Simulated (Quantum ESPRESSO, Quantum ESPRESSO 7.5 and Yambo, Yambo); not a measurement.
# Excitons of GaN (honeycomb monolayer) on ever denser meshes

How far does the k mesh set the exciton binding of GaN (honeycomb monolayer)?

Calculated with Quantum ESPRESSO 7.5 and Yambo 5.3.0; PBE and many-body steps on it, plane waves.

**1. Starting point**

The cell holds 2 atoms: 1 Ga and 1 N. Cell: a = 3.214 Å, b = 3.214 Å, c = 14.000 Å, α = 90.0°, β = 90.0°, γ = 120.0°. Vacuum lies along c.

The structure was relaxed with PBE. The runs that relaxed it are not among those shown.

**2. Empty states on the mesh, 6×6×1 mesh, 71 bands**

This step: Quantum ESPRESSO 7.5; DFT, PBE, plane waves, norm-conserving pseudopotentials.

The sums over transitions need many empty states on a uniform mesh; this step solves for them.

pw.in

```
&control
  calculation = 'nscf'
  prefix = 'x'
  outdir = 'o'
  pseudo_dir = 'pseudo'
/
&system
  ibrav = 0
  nat = 2
  ntyp = 2
  ecutwfc = 104.0
  nbnd = 71
  force_symmorphic = .true.
/
&electrons
  conv_thr = 1e-9
  electron_maxstep = 80
  diago_full_acc = .true.
  diago_thr_init = 5e-6
/
ATOMIC_SPECIES
  Ga 69.723 Ga.upf
  N 14.007 N.upf
CELL_PARAMETERS angstrom
  3.2137349432 0.0000000002 0.0000000000
  -1.6068674718 2.7831761017 0.0000000000
  0.0000000000 0.0000000000 14.0000000000
ATOMIC_POSITIONS crystal
  Ga 0.3333333333 0.6666666667 0.5000451249
  N 0.6666666667 0.3333333333 0.4999548751
K_POINTS automatic
  6 6 1 0 0 0
```

Started as:

```bash
> OMP_NUM_THREADS=1 mpirun -n 8 pw.x -nk 4 -in pw.in > pw.out
```

What it wrote:

```text
Program PWSCF v.7.5 starts

     This program is part of the open-source Quantum ESPRESSO suite
     for quantum simulation of materials; please cite
         "P. Giannozzi et al., J. Phys.:Condens. Matter 21 395502 (2009);
         "P. Giannozzi et al., J. Phys.:Condens. Matter 29 465901 (2017);
         "P. Giannozzi et al., J. Chem. Phys. 152 154105 (2020);
     in publications or presentations arising from this work. More details at

     Atomic positions and unit cell read from directory:
     o/x.save/

     Message from routine setup:
[...]
25.7479  26.1674  26.5948  27.0999  27.2206  27.3136  27.5961  28.0244
    28.7020  29.5783  30.0654  30.3471  30.6045  31.3596  31.4663  31.5633
    31.7784  32.9421  33.1120  33.6391  33.7464  34.3929  34.6387

          k = 0.0000-0.5774 0.0000 ( 15148 PWs)   bands (ev):

     [... further k-points ...]

     highest occupied, lowest unoccupied level (ev):    -2.2617   -0.1006

     XML data file, pseudopotentials, collected wavefunctions

=------------------------------------------------------------------------------=
   JOB DONE.
=------------------------------------------------------------------------------=
```

Elapsed: 8.9 s, on 8 MPI ranks of Intel Xeon 6975P-C (Granite Rapids), shared host; peak memory 0.88 GiB; 68 s of CPU time.

This step gave:

```yaml
gap: 2.161 eV
k_of_the_valence_top: 0.3333, 0.3333, 0
k_of_the_conduction_bottom: 0, 0, 0
least_direct_gap: 2.484 eV
k_points_computed: 7
lowest_point_of_the_top_converged_band_above_the_valence_top: 33.48 eV
```

On this mesh the gap is 2.161 eV.

The density comes from a self-consistent run that is not shown.

**3. Conversion and set-up**

This step: Yambo 5.3.0; conversion and set-up on PBE, plane waves, norm-conserving pseudopotentials.

The states are converted to the many-body program's format and the q mesh is built.

Started as:

```bash
> (cd o/x.save; p2y > p2y.log; mv SAVE ../..); yambo > setup.log
```

What it wrote:

```text
 Yambo, version 5.3.0

 [02] CORE Variables Setup
 =========================

  [02.01] Unit cells
  ==================

  Cell kind             :  HCP
  Atoms in the cell     :  Ga  N
  number of Ga atoms    :  1
  number of N  atoms    :  1

  List of atomic masses
  Mass of Ga    :  69.72300
  Mass of N     :  14.00700

  List of atomic coordinates    : [cc]
  Ga1       : -0.55562E-09   3.5063       13.229      order 1
  N1       :   3.03654   1.75315  13.22689  order 2

  Alat factors          :   6.07308   5.25944  26.45617 [a.u.]
  Direct lattice volume :  845.0363 [a.u.]
[...]
BZ  Q-points                                      :   36

 K/Q-points units:
 rlu = crystal or reduced units; cc = cartesian coordinates; iku = interal k-units

 Q [1]          [rlu]:  0.000000  0.000000  0.000000
 Q [2]          [rlu]:  0.11629E-16  0.16667       0.0000
 Q [3]          [rlu]:  0.23257E-16  0.33333       0.0000
 Q [4]          [rlu]: -0.34886E-16 -0.50000       0.0000
 Q [5]          [rlu]:  0.166667  0.166667  0.000000
 Q [6]          [rlu]:  0.166667  0.333333  0.000000
 Q [7]          [rlu]:  0.333333  0.333333  0.000000

  [03.01] X indexes
  =================

   [03.01.01] Sigma indexes
   ========================

 [06] Game Over & Game summary
```

**4. Screening and self-energy, 6×6×1 mesh, 71 bands, screening to 108.8 eV**

Now the one-shot GW correction: screening in the RPA, then the self-energy of the levels asked for.

This step: G0W0 on PBE, plane waves, norm-conserving pseudopotentials.

gw1.in

```
HF_and_locXC
gw0
dyson
ppa
em1d
rim_cut
rim_w
RandQpts= 3000000
RandGvec= 100 RL
CUTGeo= "slab z"
RandGvecW= 9 RL
EXXRLvcs= 104 Ry
VXCRLvcs= 416 Ry
Chimod= "HARTREE"
% BndsRnXp
 1 | 71 |
%
NGsBlkXp= 8 Ry
% LongDrXp
 1 | 1 | 0 |
%
% GbndRnge
 1 | 71 |
%
DysSolver= "n"
ExtendOut
PPAPntXp= 27.21138 eV
% QPkrange
 7 | 7 | 12 | 15 |
 1 | 1 | 12 | 15 |
%
```

Started as:

```bash
> OMP_NUM_THREADS=2 mpirun -n 4 yambo -F gw1.in -J gw1 -C gw1 > gw1.log
```

What it wrote:

```text
 Yambo, version 5.3.0

 [02] CORE Variables Setup
 =========================

  [... cell, symmetries and grids as in the set-up ...]

  [02.05] Energies & Occupations
  ==============================

  [X] === General ===
  [X] Electronic Temperature                        :  0.000000  0.000000 [eV K]
  [X] Bosonic    Temperature                        :  0.000000  0.000000 [eV K]
  [X] Finite Temperature mode                       : no
  [X] El. density                                   :  0.20763E+24 [cm-3]
[...]
QP @ state[ 1 ] b range                          :  12  15
  QP @ state[ 2 ] K range                          :   7   7
  QP @ state[ 2 ] b range                          :  12  15
  GF energies kind                                 : Perdew, Burke & Ernzerhof(X)+Perdew, Burke & Ernzerhof(C)
  GF WF`s kind                                     : Perdew, Burke & Ernzerhof(X)+Perdew, Burke & Ernzerhof(C)
  Xs energies kind                                 : Perdew, Burke & Ernzerhof(X)+Perdew, Burke & Ernzerhof(C)
  Xs WF`s kind                                     : Perdew, Burke & Ernzerhof(X)+Perdew, Burke & Ernzerhof(C)

 [14] Game Over & Game summary
```

Numbers from this step:

| Property | Result |
| --- | --- |
| G0W0 gap on the points computed | 4.141 eV |
| starting gap on the mesh | 2.161 eV |
| k of the valence top | 0.3333, 0.3333, 0 |
| k of the conduction bottom | 0, 0, 0 |
| least direct G0W0 gap on the computed points | 4.377 eV |

The gap on the mesh goes from 2.16 eV to 4.14 eV, a correction of +1.98 eV.

The gap opens by 1.979 eV; the next steps shift the empty bands rigidly by 1.893 eV, the correction at the start's least direct gap.

**5. Empty states on the mesh, 6×6×1 mesh, 27 bands**

This step: Quantum ESPRESSO 7.5; DFT, PBE, plane waves, norm-conserving pseudopotentials.

Changes to pw.in since step 2:

```diff
@@ -11,3 +11,3 @@
   ecutwfc = 104.0
-  nbnd = 71
+  nbnd = 27
   force_symmorphic = .true.
```

Started as:

```bash
> OMP_NUM_THREADS=1 mpirun -n 8 pw.x -nk 4 -in pw.in > pw.out
```

What it wrote:

```text
[banner, memory and clock lines left out]
Program PWSCF v.7.5 starts

     Atomic positions and unit cell read from directory:
     o/x.save/

     Message from routine setup:
     using ibrav=0 with symmetry is DISCOURAGED, use correct ibrav instead

     bravais-lattice index     =            0
     lattice parameter (alat)  =       6.0731  a.u.
     unit-cell volume          =     845.0363 (a.u.)^3
     number of atoms/cell      =            2
     number of atomic types    =            2
     number of electrons       =        26.00
[...]
13.9398  17.3289  17.3289

          k =-0.0000 0.1925 0.0000 ( 15121 PWs)   bands (ev):

[...]
13.8968  15.3773  15.5153

          k =-0.0000 0.3849 0.0000 ( 15145 PWs)   bands (ev):

[...]
-15.4557 -14.0669  -7.0324  -3.9590  -3.3344   2.5283   3.0230   4.6776
     5.6185   5.7106   7.2264   8.1828   9.5858  10.3059  11.0325  11.9926
    12.2432  12.2984  13.8942

          k = 0.0000-0.5774 0.0000 ( 15148 PWs)   bands (ev):

     [... further k-points ...]

     highest occupied, lowest unoccupied level (ev):    -2.2617   -0.1006

     XML data file, pseudopotentials, collected wavefunctions
```

The job ended after 3.5 s (8 MPI ranks; peak memory 0.67 GiB; 26 s of CPU time).

Numbers from this step:

- gap: 2.161 eV
- k of the valence top: 0.3333, 0.3333, 0
- k of the conduction bottom: 0, 0, 0
- least direct gap: 2.484 eV
- k points computed: 7
- lowest point of the top converged band, above the valence top: 13.82 eV

On this mesh the gap is 2.161 eV.

**6. Conversion and set-up**

This step: Yambo 5.3.0; conversion and set-up on PBE, plane waves, norm-conserving pseudopotentials.

Started as:

```bash
> (cd o/x.save; p2y > p2y.log; mv SAVE ../..); yambo > setup.log
```

What it wrote:

```text
 Yambo, version 5.3.0

 [02] CORE Variables Setup
 =========================

  [02.01] Unit cells
  ==================

  Cell kind             :  HCP
  Atoms in the cell     :  Ga  N
  number of Ga atoms    :  1
  number of N  atoms    :  1

  List of atomic masses
  Mass of Ga    :  69.72300
  Mass of N     :  14.00700

  List of atomic coordinates    : [cc]
  Ga1       : -0.55562E-09   3.5063       13.229      order 1
  N1       :   3.03654   1.75315  13.22689  order 2

  Alat factors          :   6.07308   5.25944  26.45617 [a.u.]
  Direct lattice volume :  845.0363 [a.u.]
[...]
BZ  Q-points                                      :   36

 K/Q-points units:
 rlu = crystal or reduced units; cc = cartesian coordinates; iku = interal k-units

 Q [1]          [rlu]:  0.000000  0.000000  0.000000
 Q [2]          [rlu]:  0.11629E-16  0.16667       0.0000
 Q [3]          [rlu]:  0.23257E-16  0.33333       0.0000
 Q [4]          [rlu]: -0.34886E-16 -0.50000       0.0000
 Q [5]          [rlu]:  0.166667  0.166667  0.000000
 Q [6]          [rlu]:  0.166667  0.333333  0.000000
 Q [7]          [rlu]:  0.333333  0.333333  0.000000

  [03.01] X indexes
  =================

   [03.01.01] Sigma indexes
   ========================

 [06] Game Over & Game summary
```

(Continued in part 2 of 5.)

[Paths, hosts, dates, memory and timing lines, banners, echoed tables and standing remarks are left out of the program output.]

[Logs are printed without paths, hosts, clocks, repeated set-up lines and the standing remarks that a program may print on its own settings, such as how far it seeks lower states.]

[Runs of the session that timed out or met a known fault of the program may be left out.]

[Hosts, paths, dates, database ids (printed as entryN), source tags and the programs' standing remarks are cut or masked in the printed files.]
